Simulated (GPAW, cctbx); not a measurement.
## Reading charge transfer from structure factors

SrPb3, Pm-3m (no. 221), a = 5.0709 Å, b = 5.0709 Å, c = 5.0709 Å, α = 90.00°, β = 90.00°, γ = 90.00°.

| atom | mult. | x | y | z |
| --- | --- | --- | --- | --- |
| Pb1 | 3 | 0 | 1/2 | 1/2 |
| Sr1 | 1 | 0 | 0 | 0 |

The structure was built from the Cu3Au structure type, with a starting volume within about 10 % of a database entry's, and then relaxed; it need not be the stable form.

Absolute values of the static structure factors of the conventional cell from DFT (PBE, GPAW) against free spherical atoms, in electrons:

```
hkl  d (Å)  free atoms  crystal
010  5.071       43.04    42.98
011  3.586       41.78    41.81
111  2.928      246.93   246.82
020  2.535      239.30   239.12
021  2.268       38.74    38.66
121  2.070       37.96    37.85
022  1.793      216.54   216.54
122  1.690       35.97    36.00
030  1.690       35.97    35.97
031  1.604       35.39    35.43
```

**Question.** Which way does charge move, and which reflections show it best?

Project each element's phase sum on the total phase. At low angle |F| should rise if density moves to atoms that scatter in phase and fall if it moves to atoms that scatter against it.

| hkl | Pb in phase | Sr in phase | change (e) | (%) |
| --- | --- | --- | --- | --- |
| 010 | +1.0 | -1.0 | -0.06 | -0.1 |
| 011 | +1.0 | -1.0 | +0.03 | +0.1 |
| 111 | +3.0 | +1.0 | -0.11 | 0.0 |
| 020 | +3.0 | +1.0 | -0.18 | -0.1 |
| 021 | +1.0 | -1.0 | -0.08 | -0.2 |
| 121 | +1.0 | -1.0 | -0.10 | -0.3 |
| 022 | +3.0 | +1.0 | 0.00 | 0.0 |
| 122 | +1.0 | -1.0 | +0.03 | +0.1 |

Low-angle reflections that set elements apart and change by more than 0.05 e: 010, 021 and 121. The real-space density gives Voronoi charges Pb -0.03, Sr +0.09 e. The rule read on the reflections points the other way from these charges in every case, so the two measures disagree on the direction. The reflections see the density near the nuclei and the atoms' change of size and shape; Voronoi cells count what crosses the midplanes.

Run times and hardware (SrPb3), on shared hosts:

| program | run | level | atoms | k-mesh | cutoff | hardware | wall time |
| --- | --- | --- | --- | --- | --- | --- | --- |
| GPAW | relaxation | PBE | 4 | 4×4×4 | 570 eV | 4 MPI ranks of Arm Neoverse N1 | 41 s |
| GPAW | SCF and density | PBE | 4 | 5×5×5 | 450 eV | 4 MPI ranks of Arm Neoverse N1 | 19 s |
| cctbx | structure factors | – | – | – | – | 1 thread of Arm Neoverse N1 | 0.51 s |

Each time is that of one step. Some steps read the files of earlier runs, which need not all be listed here.

[Outputs are excerpts: Python notices, other lines and further rows are left out; steps that failed or that the build refused (PBEsol, TPSS) are not shown.]

[Logs are printed without paths, hosts, clocks, repeated set-up lines and the standing remarks that a program may print on its own settings, such as how far it seeks lower states.]
